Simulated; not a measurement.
**Hybrid functionals on random alloy of the tetragonal HfO2-TiO2 line, x = 0.3125 (96 atoms)**

Aim: see how levels and forces of random alloy of the tetragonal HfO2-TiO2 line, x = 0.3125 (96 atoms) change from semilocal to hybrid functionals, and at what cost.

Main program and level: unnamed code; Kohn-Sham DFT, PBE, PAW (set soft_2), plane waves.

## (1) Set-up

The cell holds 96 atoms: 22 Hf, 64 O and 10 Ti. Its edges and angles: a = 9.995 Å, b = 9.995 Å, c = 10.296 Å, α = 90.0°, β = 90.0°, γ = 90.0°. It derives from HfO2 (tetragonal HfO2-TiO2) and TiO2, repeated 2×2×2. Tetragonal HfO2-TiO2: 96 atoms, 10 of 32 Hf sites given to Ti at random, cell and internal coordinates interpolated linearly between the end members (Vegard's rule); not relaxed, displaced by a Gaussian of 0.02 Å. Lattice constants are starting values near those of PBE.

Limits known from the start: The host structure and its lattice constant were typed by rule, without a check against the phase diagram. The Brillouin zone is sampled at Γ only, in a cell whose shortest periodic width is 10 Å. The levels lack spin–orbit coupling, which is large for the heavy elements here.

## (2) Plane-wave single point

The first run fixes the reference, at a cutoff of 420 eV.

File input.yaml:

```yaml
crystal:
  lattice:
    - [9.99514, 0.0, 0.0]
    - [0.0, 9.99514, 0.0]
    - [0.0, 0.0, 10.2963]
  atoms:
    - { symbol: Hf, position: [0.25325, 0.37378, 0.12397] }
    - { symbol: Hf, position: [0.24785, 0.12673, 0.37053] }
    - { symbol: O, position: [0.12849, 0.99848, 0.02562] }
    - { symbol: O, position: [0.1245, 0.00293, 0.271] }
    - { symbol: O, position: [0.37435, 0.99923, 0.4772] }
    - { symbol: O, position: [0.3728, 0.99965, 0.22329] }
    - { symbol: Hf, position: [8.0e-05, 0.12617, 0.12286] }
    - { symbol: Hf, position: [0.00229, 0.3768, 0.37598] }
    - { symbol: O, position: [0.3768, 0.24863, 0.02476] }
    - { symbol: O, position: [0.37313, 0.24946, 0.27603] }
    - { symbol: O, position: [0.12362, 0.24921, 0.47367] }
    - { symbol: O, position: [0.12331, 0.24866, 0.22498] }
    - { symbol: Ti, position: [0.24776, 0.37547, 0.62822] }
    - { symbol: Ti, position: [0.25148, 0.12462, 0.87328] }
    - { symbol: O, position: [0.1235, 0.00339, 0.5251] }
    - { symbol: O, position: [0.12373, 0.00038, 0.77908] }
    - { symbol: O, position: [0.37524, 0.00124, 0.97558] }
    - { symbol: O, position: [0.3743, 0.99771, 0.72432] }
    - { symbol: Ti, position: [0.99958, 0.12617, 0.62663] }
    - { symbol: Ti, position: [0.00186, 0.37557, 0.87672] }
    - { symbol: O, position: [0.37349, 0.25251, 0.526] }
    - { symbol: O, position: [0.3744, 0.25098, 0.77485] }
    - { symbol: O, position: [0.12726, 0.25304, 0.97925] }
    - { symbol: O, position: [0.12221, 0.24711, 0.72402] }
    - { symbol: Hf, position: [0.25032, 0.87675, 0.12561] }
    - { symbol: Hf, position: [0.24595, 0.62439, 0.37661] }
    - { symbol: O, position: [0.12546, 0.50152, 0.02457] }
    - { symbol: O, position: [0.1246, 0.50037, 0.2758] }
    - { symbol: O, position: [0.3754, 0.50024, 0.4737] }
    - { symbol: O, position: [0.37576, 0.50024, 0.22719] }
    - { symbol: Ti, position: [0.0024, 0.62537, 0.12427] }
    - { symbol: Hf, position: [0.99872, 0.87585, 0.37515] }
    - { symbol: O, position: [0.37431, 0.75009, 0.0238] }
    - { symbol: O, position: [0.3764, 0.74911, 0.27738] }
    - { symbol: O, position: [0.12581, 0.75119, 0.47287] }
    - { symbol: O, position: [0.12534, 0.75148, 0.22315] }
    - { symbol: Ti, position: [0.24947, 0.87507, 0.62233] }
    - { symbol: Ti, position: [0.25063, 0.62669, 0.87333] }
    - { symbol: O, position: [0.1257, 0.49737, 0.52492] }
    - { symbol: O, position: [0.12177, 0.50224, 0.77579] }
    - { symbol: O, position: [0.37495, 0.49845, 0.97747] }
    - { symbol: O, position: [0.37894, 0.49628, 0.7274] }
    - { symbol: Hf, position: [0.00326, 0.62568, 0.62267] }
    - { symbol: Hf, position: [0.00173, 0.87464, 0.87383] }
    - { symbol: O, position: [0.37254, 0.7511, 0.52654] }
    - { symbol: O, position: [0.37375, 0.75104, 0.77278] }
    - { symbol: O, position: [0.1266, 0.75009, 0.97464] }
    - { symbol: O, position: [0.1248, 0.75174, 0.72646] }
    - { symbol: Hf, position: [0.75106, 0.37528, 0.12515] }
    - { symbol: Hf, position: [0.75124, 0.12547, 0.37633] }
    - { symbol: O, position: [0.62438, 0.99513, 0.02702] }
    - { symbol: O, position: [0.62938, 0.00088, 0.27481] }
    - { symbol: O, position: [0.87473, 0.99976, 0.47503] }
    - { symbol: O, position: [0.87275, 0.99897, 0.22306] }
    - { symbol: Hf, position: [0.5005, 0.12441, 0.12596] }
    - { symbol: Hf, position: [0.49965, 0.37697, 0.37541] }
    - { symbol: O, position: [0.87938, 0.24621, 0.02374] }
    - { symbol: O, position: [0.8768, 0.25506, 0.27452] }
    - { symbol: O, position: [0.62509, 0.24955, 0.47759] }
    - { symbol: O, position: [0.62443, 0.25136, 0.22438] }
    - { symbol: Ti, position: [0.74745, 0.37563, 0.62598] }
    - { symbol: Hf, position: [0.75259, 0.12478, 0.8738] }
    - { symbol: O, position: [0.62613, 0.00048, 0.52555] }
    - { symbol: O, position: [0.62485, 0.00232, 0.77572] }
    - { symbol: O, position: [0.87881, 0.00222, 0.97628] }
    - { symbol: O, position: [0.87174, 0.00121, 0.72582] }
    - { symbol: Hf, position: [0.50162, 0.12709, 0.62422] }
    - { symbol: Hf, position: [0.50165, 0.37387, 0.8788] }
    - { symbol: O, position: [0.87233, 0.24648, 0.52179] }
    - { symbol: O, position: [0.87322, 0.24776, 0.7788] }
    - { symbol: O, position: [0.62435, 0.24731, 0.97716] }
    - { symbol: O, position: [0.62383, 0.24753, 0.7267] }
    - { symbol: Hf, position: [0.75125, 0.87413, 0.12773] }
    - { symbol: Hf, position: [0.75026, 0.62824, 0.37598] }
    - { symbol: O, position: [0.62812, 0.50022, 0.02263] }
    - { symbol: O, position: [0.6299, 0.49891, 0.27461] }
    - { symbol: O, position: [0.8736, 0.49959, 0.47547] }
    - { symbol: O, position: [0.8754, 0.50132, 0.22848] }
    [... 12 atom lines left out ...]
    - { symbol: Ti, position: [0.50167, 0.62809, 0.62647] }
    - { symbol: Hf, position: [0.50177, 0.87324, 0.87331] }
    - { symbol: O, position: [0.87212, 0.75247, 0.52451] }
    - { symbol: O, position: [0.8778, 0.74844, 0.77415] }
    - { symbol: O, position: [0.62519, 0.75184, 0.97512] }
    - { symbol: O, position: [0.62542, 0.75003, 0.72534] }
kpoints:
  mp_grid: { grid: [1, 1, 1] }
hamiltonian:
  xc: pbe
scf:
  occupations: { method: gaussian, width: 0.05 }
output:
  forces: true
  stress: true
  populations: true
  dos:
    method: { smearing: { sigma: 0.08 } }
    de: 0.1
    projected: { site_lists: { Hf: [Hf], O: [O], Ti: [Ti] } }
  eigenvalues: true
  write_density: true
  write_potential: true
  volumetric_format: npy
```

On the command line:

```sh
> dft run input.yaml --threads 4 --pin off --max-ram 8192MiB --backend cpu --events-out ev --progress --plain --runs-dir out
```

Numbers of over 12 decimals in the logs are rounded to 6 here.

Log:

```text
Engine: dft, x86_64-unknown-linux-gnu
Pseudopotentials: kind: paw
Pseudopotential: Hf, paw, valence charge 26, recommended cutoff 420 eV (normal), Hf.paw
Pseudopotential: O, paw, valence charge 6, recommended cutoff 420 eV (normal), O.paw
Pseudopotential: Ti, paw, valence charge 12, recommended cutoff 420 eV (normal), Ti.paw
[... 5 lines on functional and potentials left out ...]
Crystal: 96 atoms, lattice volume = 1028.629 Å³
Basis set: ecut = 420 eV, 20087 PW (Γ), exchange–correlation on 144×144×144 points (8 copies of the dense FFT grid, shifted against one another)
Bands: 646, of which v1, the nominal top of the filled ones, is band 538 counted from 1 (537 counted from 0)
Symmetry: 1 space group operations
Space group: P1 (ITA 1), of the structure as read, at distance tolerance 1.0e-4 Å
k-points: 1
[... 7 lines on functional and potentials left out ...]
Initial density: superposition of atomic densities (neutral atoms: chi_scale 0, normalization atom), corrected by the library's trained network
Initial wavefunctions: pseudopotential atomic-orbital guess
Functional: x = pbe(κ = 0.804, μ = 0.219515), c = pbe(β = 0.066725)
SCF iter   1: F=—  HF=-407328.433762 eV  |F-HF|=—  |Δ(HF+E_count)|=         —  Δρ=4.33e-3  dr2=1.20e-1  ethr=1.77e-3  ⟨swp⟩=5.0  Hψ=2029  notcnv=0  defer=38
preconditioner: auto → Resta (q_TF=auto, 2.749 Å⁻¹)  ε∞=5.8  [insulator: Δε(μ)=2.122 eV  Ē_g=16.770 eV  σ=0.050 eV  W_gap=1.00  n_scr=372 (ndim 8)  ℏωp=36.8 eV  f_vac=0.048  D(μ)=0.00/eV (n_scr^D=0)  ε∞_Penn≈5.8]
SCF iter   2: F=—  HF=-407328.436837 eV  |F-HF|=—  |Δ(HF+E_count)|=   3.08e-3  Δρ=2.48e-3  dr2=3.83e-2  ethr=1.11e-5  ⟨swp⟩=2.0  Hψ=1237  notcnv=0  defer=85
SCF iter   3: F=—  HF=-407328.439106 eV  |F-HF|=—  |Δ(HF+E_count)|=   2.27e-3  Δρ=1.36e-3  dr2=1.58e-2  ethr=3.56e-6  ⟨swp⟩=3.0  Hψ=1077  notcnv=0  defer=85
SCF iter   4: F=—  HF=-407328.439330 eV  |F-HF|=—  |Δ(HF+E_count)|=   2.24e-4  Δρ=4.54e-4  dr2=2.73e-3  ethr=1.47e-6  ⟨swp⟩=2.0  Hψ=1058  notcnv=0  defer=85
SCF iter   5: F=—  HF=-407328.439154 eV  |F-HF|=—  |Δ(HF+E_count)|=   1.76e-4  Δρ=1.99e-4  dr2=4.26e-4  ethr=2.54e-7  ⟨swp⟩=2.0  Hψ=1056  notcnv=0  defer=85
SCF iter   6: F=—  HF=-407328.439253 eV  |F-HF|=—  |Δ(HF+E_count)|=   9.86e-5  Δρ=1.75e-4  dr2=3.41e-4  ethr=3.96e-8  ⟨swp⟩=2.0  Hψ=1066  notcnv=0  defer=85
SCF iter   7: F=—  HF=-407328.439177 eV  |F-HF|=—  |Δ(HF+E_count)|=   7.54e-5  Δρ=3.85e-5  dr2=1.73e-5  ethr=3.17e-8  ⟨swp⟩=2.0  Hψ=1057  notcnv=0  defer=85
SCF iter   8: F=—  HF=-407328.439210 eV  |F-HF|=—  |Δ(HF+E_count)|=   3.29e-5  Δρ=2.30e-5  dr2=5.81e-6  ethr=1.61e-9  ⟨swp⟩=2.0  Hψ=1183  notcnv=0  defer=80
SCF iter   9: F=—  HF=-407328.439212 eV  |F-HF|=—  |Δ(HF+E_count)|=   2.09e-6  Δρ=9.35e-6  dr2=9.35e-7  ethr=5.40e-10  ⟨swp⟩=2.0  Hψ=1063  notcnv=0  defer=80
SCF iter  10: F=—  HF=-407328.439213 eV  |F-HF|=—  |Δ(HF+E_count)|=   5.70e-7  Δρ=6.50e-6  dr2=5.01e-7  ethr=8.69e-11  ⟨swp⟩=2.0  Hψ=1063  notcnv=0  defer=80
SCF iter  11: F=-407328.439213 eV  HF=-407328.439213 eV  |F-HF|=2.74e-9  |Δ(HF+E_count)|=   6.17e-9  Δρ=2.38e-6  dr2=5.86e-8  ethr=9.29e-12  ⟨swp⟩=16.0  Hψ=5011  notcnv=0
SCF 1 converged in 11 iterations: F = -407328.439213 eV  dr2 = 5.86e-8
  greatest PAW one-centre occupation: 0.999 electrons in one spin orbital (limit 2), on the Ti atom at site 36 (counted from 0), in its partial waves of l = 0
SCF converged after 11 iterations
Free energy (F): -407328.439213 eV
Harris-Foulkes:  -407328.439213 eV  (|F-HF|=2.74e-9)
Internal energy: -407328.439213 eV  (E = F + TS)
E sigma→0 (E₀):  -407328.439213 eV
Fermi energy:    14.676197 eV
--- Per-component energies (eV) ---
  E_band       = -1163.715110
  E_kinetic    = 23229.322587
  E_local      = -154063.512818  (includes V_loc(G=0)·N_el)
  E_nonlocal   = -24234.056319
  E_hartree    = 69825.161402
  E_xc         = -12322.077293
  E_vxc        = -13135.726123  (∫ρ·V_xc dr)
  E_paw        = -172968.389434  (= ΣΔE_a)
  E_vpaw       = 27389.788407  (= ΣTr[D̂ρ^β])
  E_aug_tail   = 0.159896  (compensation charges beyond the density's cutoff)
  E_ewald      = -136795.047233
  E_smearing   = -0.000000  (= −TS)
  E_closure    = -0.000000  (closes the sum)
  Σ components = -407328.439213   (vs F -407328.439213, Δ=0.00e0)
--- Forces (eV/Å), atoms counted from 1 ---
  atom   1  Hf    -0.67931124     0.08949806     0.09049469
  atom   2  Hf    -0.01061416    -0.38210259     0.90624542
  atom   3  O     -0.29875861     0.66465220    -0.50007179
  atom   4  O     -0.37826835    -0.68162564     0.54485809
  atom   5  O      0.70300026    -1.10229818    -1.07241016
  atom   6  O      0.70306033     0.13043473     0.75050364
  atom   7  Hf     0.27960722    -0.74390766     0.16754986
  atom   8  Hf    -0.62479292    -0.22773566     0.01330237
  atom   9  O     -0.27464998     0.09049083    -0.20310803
  atom  10  O      0.44622707     0.40556883    -0.37034974
  atom  11  O      0.02361488    -0.04988433     0.76223124
  atom  12  O      0.66798887     0.58642106     0.05475447
  atom  13  Ti     0.61453696    -0.40455176    -0.29769051
  atom  14  Ti     0.05072499    -0.42884623     0.01454790
[...]
atom  95  O     -0.02599320    -0.32966249     0.08638002
  atom  96  O     -1.24758908    -0.93613864    -0.44446449
  max |Σ_I F_I| component: 8.93e-5 eV/Å
--- Stress (GPa, compression-positive) ---
        3.671519       0.142441       0.235568
        0.142441       3.786973       0.046292
        0.235568       0.046292       3.158531
  P = ⅓ Tr σ = 3.5390 GPa (35.390 kbar)
--- Band table (eV) ---
  k-point 0: bands = ["-46.7396", "-46.7256", "-46.7208", "-46.6982", [... 630 levels ...], "21.1293", "21.2672", "21.2859", "21.3446", "21.3964", "21.4057", "21.4354", "21.4764", "21.4978", "21.5396", "21.6044", "21.6205"]
--- Löwdin populations: 96 sites ---
  site symbol       q [e]
     0     Hf     24.5823
     1     Hf     24.5876
     2      O      6.6640
[...]
95      O      6.6473
  spilling = 0.002709 (of n_electrons = 1076.000000)
```

It took 12 s on 4 threads of AMD EPYC 9B45 (Zen 5), shared host; peak memory 2 GiB.

Read from the output:

```yaml
free_energy: -407328.4392 eV
free_energy_per_atom: -4243.0046 eV/atom
scf_cycles: 11
pressure: 3.539 GPa
r_m_s_force_component: 0.6968 eV/Å
longest_force: 2.469 eV/Å
fermi_energy: 14.68 eV
spacing_of_highest_filled_and_lowest_empty_level: 2.103 eV
spilling_of_the_projection: 0.002709
```

The r.m.s. force component of 0.70 eV/Å and the pressure of 3.5 GPa set the scale for the differences below.

[end of part 1 of 3]

[Logs are printed without paths, hosts, clocks, repeated set-up lines and the standing remarks that a program may print on its own settings, such as how far it seeks lower states.]

[Hosts, paths, dates, database ids (printed as entryN), source tags and the programs' standing remarks are cut or masked in the printed files.]
